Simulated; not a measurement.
```xyz
5
Lattice="4.231 0.000 0.000 -2.116 3.664 0.000 0.000 0.000 24.530" Properties=species:S:1:pos:R:3 subject="Stack of 1T-CaBr2 under honeycomb CdS, unshifted in a perpendicular field" method="plane-wave DFT, PBE-D3(BJ), built-in PAW (and 10 further levels or steps)" program="unnamed code" settings_of_one_run="cutoff 420 eV, 12×12×1 k-mesh, smearing width 0.05 eV, 2 layers, stack of 1T-CaBr2 under honeycomb CdS, unshifted, PAW set soft 2" cost="18 runs, 6.3 min in all on 4 threads of Arm Neoverse V1, shared host (the runs of this entry)" notes="The program’s warnings: xc potential rough in thin density. Across the functionals the thickness runs from 6.70 to 6.97 Å; those runs use a coarser k-mesh, so they are to be compared with each other. Semilocal functionals give gaps that are too small, and excitons are not included. Spin-orbit coupling is left out, which matters for the bands of elements this heavy." gap_without_field="1.74 eV" ionisation_energy_upper_face="5.80 eV" electron_affinity_upper_face="4.06 eV" step_between_the_vacuum_levels="0.487 eV" equivalent_conductor_thickness_atoms_held="6.92 Å" equivalent_conductor_thickness_atoms_relaxed="10.3 Å" equivalent_conductor_thickness_lda="6.97 Å" equivalent_conductor_thickness_pbe="6.92 Å" equivalent_conductor_thickness_r2scan="6.76 Å" equivalent_conductor_thickness_hse06="6.70 Å"
Br    2.116    1.221    9.000
Ca    0.000    0.000   10.571
Br    0.000    2.443   12.124
S     2.116    1.221   15.530
Cd    0.000    2.443   15.507
```

[Logs are printed without paths, hosts, clocks, repeated set-up lines and the standing remarks that a program may print on its own settings, such as how far it seeks lower states.]

[Hosts, paths, dates, database ids (printed as entryN), source tags and the programs' standing remarks are cut or masked in the printed files.]

[Maps of the electrostatic potential energy from the program leave out the sawtooth potential of an applied field or a dipole correction, so their vacuum need not be flat; planar profiles and work functions include it.]
